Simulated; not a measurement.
# From PBE to G0W0: WS2/WS2 (multilayer of trigonal-prismatic sheets), part 2 of 2

Aim: the quasiparticle gap of WS2/WS2 (multilayer of trigonal-prismatic sheets), starting from PBE.

PBE, then G0W0 on it, plane waves, PAW. Known limits of the many-body steps: finite bands, screening cutoff and k mesh; no spin-orbit coupling in G0W0; screening cutoff under 40 eV in some runs.

So far. Step 2 (Relaxation): The program's warnings for this run: band table not solved further. Step 3 (Bands along the symmetry lines): Over mesh and path the gap is 1.353 eV, from k = Γ to k = (0.167, 0.167, 0.000). The least direct gap found is 1.879 eV, at k = (0.333, 0.333, 0.000). On the 9×9×1 mesh alone the same run gives 1.450 eV, so that mesh misses an edge of PBE: 1.450 − 1.353 = +0.097 eV.

### Step 4. The quasiparticle correction

G0W0 replaces the xc potential by a self-energy built once from the orbitals of the start. Levels are corrected in the window of bands that the input names, at points of the mesh.

This step: G0W0 on PBE, plane waves, PAW.

The input, input.yaml:

```yaml
crystal:
  lattice:
    - [3.1568945706, 0.0, 0.0]
    - [-1.5784472853, 2.7339508952, 0.0]
    - [0.0, 0.0, 41.7]
  atoms:
    - { symbol: W, position: [0.3333333333, 0.6666666667, 0.4270641574] }
    - { symbol: S, position: [0.6666666667, 0.3333333333, 0.4648241863] }
    - { symbol: S, position: [0.6666666667, 0.3333333333, 0.3892596599] }
    - { symbol: W, position: [0.6666666667, 0.3333333333, 0.5729358426] }
    - { symbol: S, position: [0.3333333333, 0.6666666667, 0.6107403401] }
    - { symbol: S, position: [0.3333333333, 0.6666666667, 0.5351758137] }
  periodic: [true, true, false]
kpoints:
  mp_grid: { grid: [9, 9, 1] }
hamiltonian:
  xc: pbe
scf:
  occupations: { method: fixed }
  convergence: { dr2_threshold: 1.0e-10 }
gw:
  n_empty_bands: 478
  ecut_chi: 70.0
  qp_bands: [v2, c2]
  qp_kpoints: band_edges
  screening: { model: contour_deformation }
```

Command:

```console
> dft run input.yaml --threads 3 --pin off --max-ram 92160MiB --backend cuda --events-out ev --progress --plain --runs-dir out --devices 1 --max-vram 13GiB
```

Numbers of over 12 decimals in the logs are rounded to 6 here.

The program printed:

```text
GPUs: using 1 of 1 available (devices: 1).
[...]
GPU FFT provider: cuFFT
GPU libraries: cuBLAS 13.8.2, cuFFT 12.4.0, cuSOLVER 12.3.4
Crystal: 6 atoms, lattice volume = 359.904 Å³
Basis set: ecut = 420 eV, 6919 PW (Γ)
Bands: 32, of which v1, the nominal top of the filled ones, is band 26 counted from 1 (25 counted from 0)
Symmetry: 12 space group operations
[...]
k-points: 12 of 81
[...]
GPU buffer pool allocated for 165888 grid points (all kernels)
[...]
SCF iter   1: F=—  HF=-24382.775609 eV  |F-HF|=—  |Δ(HF+E_count)|=         —  Δρ=3.01e-3  dr2=4.14e-2  ethr=1.77e-3  ⟨swp⟩=7.3  Hψ=2330  notcnv=0  defer=39
[...]
SCF iter  10: F=-24382.787278 eV  HF=-24382.787278 eV  |F-HF|=2.91e-11  |Δ(HF+E_count)|=  2.00e-10  Δρ=7.52e-8  dr2=2.89e-11  ethr=1.00e-12  ⟨swp⟩=11.4  Hψ=2606  notcnv=0
SCF 1 converged in 10 iterations: F = -24382.787278 eV  dr2 = 2.89e-11
[...]
NSCF: frozen V_eff on 12 k-points, pencils in batches of 32, up to order 128
the band table was solved once the SCF had ended and its energy, with any forces and stress, was formed, with the checks that follow a solve (2271 applications of the Hamiltonian). They found nothing against the state; the energy, forces and stress were not computed again (output.eigenvalues in the input reference)
[...]
G₀W₀ screening: q 1/12
[... further progress lines ...]
[...]
SCF converged after 10 iterations
Free energy (F): -24382.787278 eV
[...]
Internal energy: -24382.787278 eV  (E = F + TS)
E sigma→0 (E₀):  -24382.787278 eV
Fermi energy:    -5.267313 eV
[...]
--- Band table (eV; the first three rows and the last of 12) ---
  k-point 0: bands = [... 22 lower, -7.2442, -7.2442, -6.0164, -5.2673, -2.7691, -2.7691, -2.7512, -2.7512, ... 2 higher]
  k-point 1: bands = [... 22 lower, -7.2042, -6.8468, -6.0623, -5.5708, -3.0848, -2.9699, -2.8926, -2.8685, ... 2 higher]
  k-point 2: bands = [... 22 lower, -7.4624, -7.0664, -6.4544, -6.3828, -3.5744, -3.1540, -3.1478, -3.0085, ... 2 higher]
  k-point 11: bands = [... 22 lower, -8.0860, -8.0860, -5.7601, -5.6401, -3.7611, -3.7611, -2.7675, -2.0926, ... 2 higher]
--- G₀W₀: contour deformation, 7 samples at zero and on the imaginary axis and 2 off it, 81 q-points, 478 empty bands' worth ---
  eigenvalues of the whole cell's RPA ε∞ on this k-mesh (on a slab, of 1 + 4πα/V) = 1.2414, 4.7505, 4.7505; static W/v taken at q = 0 is 0.384832
  gw.qp_kpoints: band_edges: 9 of 12 stored k-points solved, in 1 pass; an edge of the gap read off the rows below is read off those points alone
    valence top: of the k-points left out ik 8 came nearest to being solved in a further pass, in band 26 (counted from 1, as in the quasiparticle table): it holds the edge there only if its correction is more favourable than any solved in that band by at least 0.944 eV; those differ by 0.084 eV
    conduction bottom: of the k-points left out ik 3 came nearest to being solved in a further pass, in band 27 (counted from 1, as in the quasiparticle table): it holds the edge there only if its correction is more favourable than any solved in that band by at least 0.541 eV; those differ by 0.165 eV
    ik  band        ε_KS         Σx   Σc(E_QP)       V_xc       Z   E_QP_lin       E_QP  E_QP is
     0    25     -6.0164   -18.2356     1.0433   -17.0178  0.7450    -6.1914    -6.1909  root
     0    26     -5.2673   -19.1155     0.7732   -18.2685  0.7503    -5.3412    -5.3411  root
     0    27     -2.7691   -13.8087    -3.9029   -18.3831  0.7476    -2.0871    -2.0975  root
     0    28     -2.7691   -13.8087    -3.9029   -18.3831  0.7476    -2.0871    -2.0975  root
     1    25     -6.0623   -18.5661     1.0886   -17.3181  0.7443    -6.2222    -6.2217  root
     1    26     -5.5708   -19.1627     0.9220   -18.1548  0.7486    -5.6567    -5.6566  root
     1    27     -3.0848   -13.4371    -3.6868   -17.7056  0.7443    -2.4953    -2.5031  root
     1    28     -2.9699   -13.4698    -3.7599   -17.8395  0.7441    -2.3513    -2.3602  root
     2    25     -6.4544   -18.9800     1.2745   -17.5607  0.7404    -6.5996    -6.5992  root
     2    26     -6.3828   -19.0584     1.2510   -17.6731  0.7419    -6.5173    -6.5170  root
     2    27     -3.5744   -13.0991    -3.6110   -17.2338  0.7531    -3.0452    -3.0507  root
     2    28     -3.1540   -13.3824    -3.7470   -17.6972  0.7469    -2.5789    -2.5863  root
     5    25     -6.2694   -19.0612     1.2077   -17.7127  0.7417    -6.4107    -6.4103  root
     5    26     -6.1229   -19.1939     1.1479   -17.9346  0.7442    -6.2345    -6.2342  root
     5    27     -3.6049   -13.1622    -3.5090   -17.2033  0.7528    -3.0673    -3.0728  root
     5    28     -3.2486   -13.4788    -3.6744   -17.7395  0.7475    -2.6547    -2.6623  root
     6    25     -6.6458   -19.3845     1.4175   -17.8303  0.7386    -6.7830    -6.7826  root
     6    26     -6.6020   -19.4322     1.3876   -17.9114  0.7388    -6.7355    -6.7352  root
     6    27     -3.8172   -13.2977    -3.5187   -17.3337  0.7556    -3.2951    -3.3000  root
     6    28     -3.3884   -13.7772    -3.7207   -18.0770  0.7488    -2.8022    -2.8094  root
     7    25     -6.5377   -18.8850     1.4556   -17.2535  0.7440    -6.7143    -6.7137  root
     7    26     -6.4618   -19.0786     1.3904   -17.5305  0.7441    -6.6200    -6.6195  root
     7    27     -3.3406   -14.1860    -3.8357   -18.5791  0.7488    -2.7765    -2.7832  root
     7    28     -2.9916   -14.7977    -3.9665   -19.3647  0.7414    -2.3821    -2.3911  root
     9    25     -6.4745   -19.2640     1.2657   -17.8717  0.7413    -6.6014    -6.6011  root
     9    26     -6.4529   -19.3103     1.2795   -17.9080  0.7417    -6.5761    -6.5758  root
     9    27     -3.6615   -13.4852    -3.5476   -17.5391  0.7556    -3.1503    -3.1552  root
     9    28     -3.1517   -13.8228    -3.7089   -18.0868  0.7478    -2.5895    -2.5965  root
    10    25     -6.1372   -18.6519     0.9274   -17.5940  0.7478    -6.2680    -6.2678  root
    10    26     -6.0217   -18.9165     0.8834   -17.9267  0.7482    -6.1283    -6.1280  root
    10    27     -3.3315   -15.5590    -3.7097   -19.8498  0.7451    -2.7433    -2.7505  root
    10    28     -3.2193   -15.8376    -3.7616   -20.1992  0.7431    -2.6113    -2.6193  root
    11    25     -5.7601   -18.6546     0.5991   -17.9522  0.7509    -5.8635    -5.8633  root
    11    26     -5.6401   -18.9259     0.5540   -18.2969  0.7509    -5.7151    -5.7150  root
    11    27     -3.7611   -15.8558    -3.4822   -19.9273  0.7511    -3.1655    -3.1718  root
    11    28     -3.7611   -15.8558    -3.4822   -19.9273  0.7511    -3.1655    -3.1718  root
```

Elapsed: 60 s, on 1 × NVIDIA H100 80GB HBM3 (shared by 6 runs) with 3 threads of AMD EPYC 7R13 (Zen 3), shared host; peak memory 2.4 GiB.

Numbers from this step:

```yaml
bands_summed: 504
plane_waves_in_the_screening_matrix: 477
q_points_in_the_mesh: 81
g0w0_gap_over_the_corrected_points: 2.041 eV
k_of_the_valence_top: 0, 0, 0
k_of_the_conduction_bottom: 0.1111, 0.2222, 0
starting_gap_on_the_mesh: 1.450 eV
z_at_the_valence_top: 0.7503
z_at_the_conduction_bottom: 0.7556
least_direct_g0w0_gap_over_the_corrected_points: 2.543 eV
```

Over 9 of 12 irreducible mesh points the G0W0 gap is 2.041 eV, from k = Γ to k = (0.111, 0.222, 0.000). The PBE gap of this run on the mesh is 1.450 eV. The two states that bound the G0W0 gap lie that far apart at the start, so the correction of the gap is 2.041 − 1.450 = +0.591 eV.

Labels follow the order of the start: v1 is the top filled band, c1 the lowest empty one; levels that stay degenerate share a row, the window can cut a multiplet, doubted levels are not marked in this list, bands outside the window were not corrected, and the list may be a part of the corrected levels. Levels before and after the correction, in eV, zero at the valence-band top of each column:

```tsv
	conduction bottom	valence top
Kohn-Sham	1.45	0.00
G0W0	2.04	0.00
```

```tsv
	level	occupation	energy (eV)
Kohn-Sham	Γ v2	2	-0.749
Kohn-Sham	Γ v1	2	0.000
Kohn-Sham	Γ c1-c2	0	2.498
Kohn-Sham	(0.111 0.222 0) v2	2	-1.379
Kohn-Sham	(0.111 0.222 0) v1	2	-1.335
Kohn-Sham	(0.111 0.222 0) c1	0	1.450
Kohn-Sham	(0.111 0.222 0) c2	0	1.879
G0W0	Γ v2	2	-0.850
G0W0	Γ v1	2	0.000
G0W0	Γ c1-c2	0	3.244
G0W0	(0.111 0.222 0) v2	2	-1.441
G0W0	(0.111 0.222 0) v1	2	-1.394
G0W0	(0.111 0.222 0) c1	0	2.041
G0W0	(0.111 0.222 0) c2	0	2.532
```

The parts of the quasiparticle energy for the two states that bound the G0W0 gap, in eV on the run's own scale (QP = start + Σx + Σc − Vxc, with Σc at the quasiparticle energy):

```tsv
edge	k	band	start	Σx	Σc	Vxc	Z	QP
valence top	Γ	26	−5.267	−19.116	0.773	−18.268	0.750	−5.341
conduction bottom	(0.111, 0.222, 0.000)	27	−3.817	−13.298	−3.519	−17.334	0.756	−3.300
```

### Step 5. Spin-orbit coupling

This run has two-component orbitals with spin-orbit coupling.

This step: DFT, PBE with spin-orbit coupling, plane waves, PAW.

input.yaml, the sections that differ from step 4:

```yaml
kpoints:
  mp_grid: { grid: [9, 9, 1] }
  band_path:
    path:
      - [0.0, 0.0, 0.0]
      - [0.5, 0.0, 0.0]
      - [0.3333333333, 0.3333333333, 0.0]
      - [0.1666666667, 0.1666666667, 0.0]
    npoints: 1
scf:
  occupations: { method: fixed }
  n_extra_bands: 12
magnetization:
  noncollinear: true
  spin_orbit: true
output:
  eigenvalues: true
  forces: true
  stress: true
# crystal, hamiltonian: as in step 4
# gw: removed
```

The program printed:

```text
[...]
GPUs: using 1 of 1 available (devices: 1).
[...]
non-collinear run that drives no moment, with spin-orbit: no starting moment large enough to seed its density (crystal.atoms[].spin), no starting occupations that ask for one, no magnetisation constraint and no magnetic field, so the semilocal B_xc is pinned to zero
[...]
GPU FFT provider: cuFFT
GPU libraries: cuBLAS 13.8.2, cuFFT 12.4.0, cuSOLVER 12.3.4
Crystal: 6 atoms, lattice volume = 359.904 Å³
Basis set: ecut = 420 eV, 6919 PW (Γ), exchange–correlation on 48×48×576 points (8 copies of the dense FFT grid, shifted against one another)
Bands: 64, of which v1, the nominal top of the filled ones, is band 52 counted from 1 (51 counted from 0)
Symmetry: 12 space group operations + 12 with time reversal
[...]
k-points: 12 of 81
Projection manifold: j_resolved (fully-relativistic pseudo-atomic orbitals)
[...]
GPU buffer pool allocated for 165888 grid points (all kernels)
[...]
SCF iter   1: F=—  HF=-24432.767266 eV  |F-HF|=—  |Δ(HF+E_count)|=         —  Δρ=2.53e-2  dr2=2.53e0  dr2_m=0.00e0 (ungated)  ethr=3.10e-3  |M|=0.00e0 ∫|m|=0.00e0 μB  |m|>n=0.0e0 m-floor=0.0e0 τ_xc=0.0e0  β_m=0.30  ⟨swp⟩=7.0  Hψ=2314  notcnv=0  defer=80
[...]
spin=Noncollinear: Resta preconditioning applied to the charge; magnetization (m_x, m_y, m_z) channels mix plain (no charge-response kernel on spin).
[...]
Absolute magnetization: 0.0000 μB (∫|m|)
  site 0: m = (+0.0000, +0.0000, +0.0000) μB, |m| = 0.0000 μB  (R = 0.99 Å)
  site 1: m = (+0.0000, +0.0000, +0.0000) μB, |m| = 0.0000 μB  (R = 0.99 Å)
  site 2: m = (+0.0000, +0.0000, +0.0000) μB, |m| = 0.0000 μB  (R = 0.99 Å)
  site 3: m = (+0.0000, +0.0000, +0.0000) μB, |m| = 0.0000 μB  (R = 0.99 Å)
  site 4: m = (+0.0000, +0.0000, +0.0000) μB, |m| = 0.0000 μB  (R = 0.99 Å)
  site 5: m = (+0.0000, +0.0000, +0.0000) μB, |m| = 0.0000 μB  (R = 0.99 Å)
Free energy (F): -24431.999653 eV
[...]
Internal energy: -24431.999653 eV  (E = F + TS)
E sigma→0 (E₀):  -24431.999653 eV
Fermi energy:    -5.247236 eV
[...]
--- Forces (eV/Å), atoms counted from 1 ---
  atom   1  W      0.00000000     0.00000000    -0.08605431
  atom   2  S      0.00000000    -0.00000000    -0.02448442
  atom   3  S      0.00000000    -0.00000000    -0.11174495
  atom   4  W      0.00000000    -0.00000000     0.08605431
  atom   5  S      0.00000000     0.00000000     0.11174495
  atom   6  S      0.00000000     0.00000000     0.02448442
  max |Σ_I F_I| component: 2.78e-17 eV/Å
--- 2D stress c σ (N/m, compression-positive) ---
        4.185335       0.000000       0.000000
        0.000000       4.185335       0.000000
        0.000000       0.000000       0.000000
  P = ½ c Tr σ = 4.1853 N/m
--- Band table (eV; the first three rows and the last of 12) ---
  k-point 0: bands = [... 48 lower, -5.9816, -5.9816, -5.2472, -5.2472, -2.8461, -2.8461, -2.8409, -2.8409, ... 8 higher]
  k-point 1: bands = [... 48 lower, -6.0363, -6.0363, -5.5536, -5.5536, -3.1560, -3.1560, -3.0673, -3.0673, ... 8 higher]
  k-point 2: bands = [... 48 lower, -6.4328, -6.4328, -6.3618, -6.3618, -3.6166, -3.6166, -3.2667, -3.2667, ... 8 higher]
  k-point 11: bands = [... 48 lower, -5.9099, -5.9099, -5.4747, -5.4747, -3.8061, -3.8061, -3.7669, -3.7669, ... 8 higher]
[key lines of the parts left out:]
SCF converged after 9 iterations
Magnetization: |M| = 0.0000 μB,  M = (+0.0000, +0.0000, +0.0000) μB
```

Wall time 16 s (1 × NVIDIA H100 80GB HBM3 (shared by 6 runs) with 3 threads); peak memory 1.1 GiB.

This step gave:

```yaml
gap: 1.290 eV
valence_top_at: Γ
conduction_bottom_at: k = (0.167, 0.167, 0.000)
least_direct_gap: 1.669 eV
cell_height: 41.7 Å
thickness_between_outer_atoms: 9.236 Å
ionisation_potential_top_face: 5.247 eV
electron_affinity_top_face: 3.957 eV
```

Over mesh and listed points the gap is 1.290 eV, from k = Γ to k = (0.167, 0.167, 0.000). The least direct gap found is 1.669 eV, at k = (0.333, 0.333, 0.000). On the 9×9×1 mesh alone the same run gives 1.385 eV, so that mesh misses an edge of PBE+SOC: 1.385 − 1.290 = +0.095 eV. PBE+SOC against PBE: 1.290 − 1.353 = −0.063 eV, with the same mesh, set of files (read in its fully relativistic form for the spin-orbit run) and cutoff, and both edges at the same k points. The spin-orbit run sees mesh and listed points alone, so its gap is an upper bound: the coupling can move an edge off these points, and the change over the zone, its sign included where it is small, is not known.

### Step 6. Side by side

Each gap is the least one over the points named; times are wall times on shared hosts, not benchmarks. A G0W0 time includes the run's own self-consistent start. Runs with listed points see these and the mesh alone, so an edge that moves elsewhere is missed. Rows marked * are further runs, not shown as steps, whose inputs differ from the G0W0 step on the same start in the columns given; solver thresholds can differ too.

```tsv
level	mesh	files, cutoff	bands summed, screening	points	gap (eV)	valence top	conduction bottom	least direct gap (eV)	time
PBE	9×9×1	soft_2 PAW, 420 eV	-	mesh and path	1.353	Γ	(0.167, 0.167, 0.000)	1.879	9.2 s
PBE+SOC	9×9×1	soft_2 PAW, 420 eV	-	mesh and listed points	1.290	Γ	(0.167, 0.167, 0.000)	1.669	16 s
G0W0@PBE*	9×9×1	soft_2 PAW, 420 eV	217, 38 eV	9 of 12 irreducible mesh points	2.001	Γ	(0.111, 0.222, 0.000)	2.569	53 s
G0W0@PBE	9×9×1	soft_2 PAW, 420 eV	504, 70 eV	9 of 12 irreducible mesh points	2.041	Γ	(0.111, 0.222, 0.000)	2.543	60 s
```

### Step 7. Results

| Item | Value |
| --- | --- |
| PBE gap over mesh and path | 1.353 eV, from k = Γ to k = (0.167, 0.167, 0.000) |
| G0W0@PBE gap over 9 of 12 irreducible mesh points | 2.041 eV, from k = Γ to k = (0.111, 0.222, 0.000) |
| PBE+SOC gap over mesh and listed points | 1.290 eV |
| GW settings | 9×9×1 mesh, 478 empty bands, screening to 70 eV |
| known limits | finite bands, screening cutoff and k mesh; no spin-orbit coupling in G0W0; screening cutoff under 40 eV in some runs |

**Reading.** Over 9 of 12 irreducible mesh points the G0W0 gap is 2.041 eV, from k = Γ to k = (0.111, 0.222, 0.000). The PBE gap of this run on the mesh is 1.450 eV. The two states that bound the G0W0 gap lie that far apart at the start, so the correction of the gap is 2.041 − 1.450 = +0.591 eV. The valence state moves by −5.341 − (−5.267) = −0.074 eV and the conduction state by −3.300 − (−3.817) = +0.517 eV, on the run's own scale; with 217 bands the edge states move by +0.265 and +0.815 eV, so the split between the edges depends on the bands and cutoff. Over mesh and path, PBE puts the conduction bottom at k = (0.167, 0.167, 0.000), where no G0W0 correction was computed. The G0W0 gap over the whole zone is therefore not known from this run; at its settings it can only be equal to or under the 2.041 eV found, and no correction is carried over from another point. For the start itself the gap is 1.353 eV over mesh and path and 1.450 eV on the mesh of the G0W0 run. From 217 bands and 38 eV to 504 bands and 70 eV the gap moves by 2.041 − 2.001 = +0.040 eV; bands and screening cutoff rise together, so their parts are not told apart. Two runs can't test a law of convergence, so the limit is not known. PBE+SOC against PBE: 1.290 − 1.353 = −0.063 eV, with the same mesh, set of files (read in its fully relativistic form for the spin-orbit run) and cutoff, and both edges at the same k points. The spin-orbit run sees mesh and listed points alone, so its gap is an upper bound: the coupling can move an edge off these points, and the change over the zone, its sign included where it is small, is not known. What spin-orbit coupling does to the G0W0 levels was not computed, so no sum with the G0W0 gap is formed. The G0W0 runs are scalar-relativistic. No pair of G0W0 runs that differ in the mesh alone is shown (9×9×1 is a supercell whose nearest images lie 28 Å apart), so the error from the mesh is not known here. G0W0 is shown with one set of atomic data (soft_2 PAW), so the error from the files is not known here. A screening cutoff under 40 eV is crude: G0W0@PBE with 217 bands at 38 eV.

[Paths, hosts, dates, memory and timing lines, banners, echoed tables and standing remarks are left out of the program output.]

[Logs are printed without paths, hosts, clocks, repeated set-up lines and the standing remarks that a program may print on its own settings, such as how far it seeks lower states.]

[Runs of the session that timed out or met a known fault of the program may be left out.]

[Cells called generated may have been cut or substituted from an entry of the Crystallography Open Database or the Materials Project.]

[Hosts, paths, dates, database ids (printed as entryN), source tags and the programs' standing remarks are cut or masked in the printed files.]
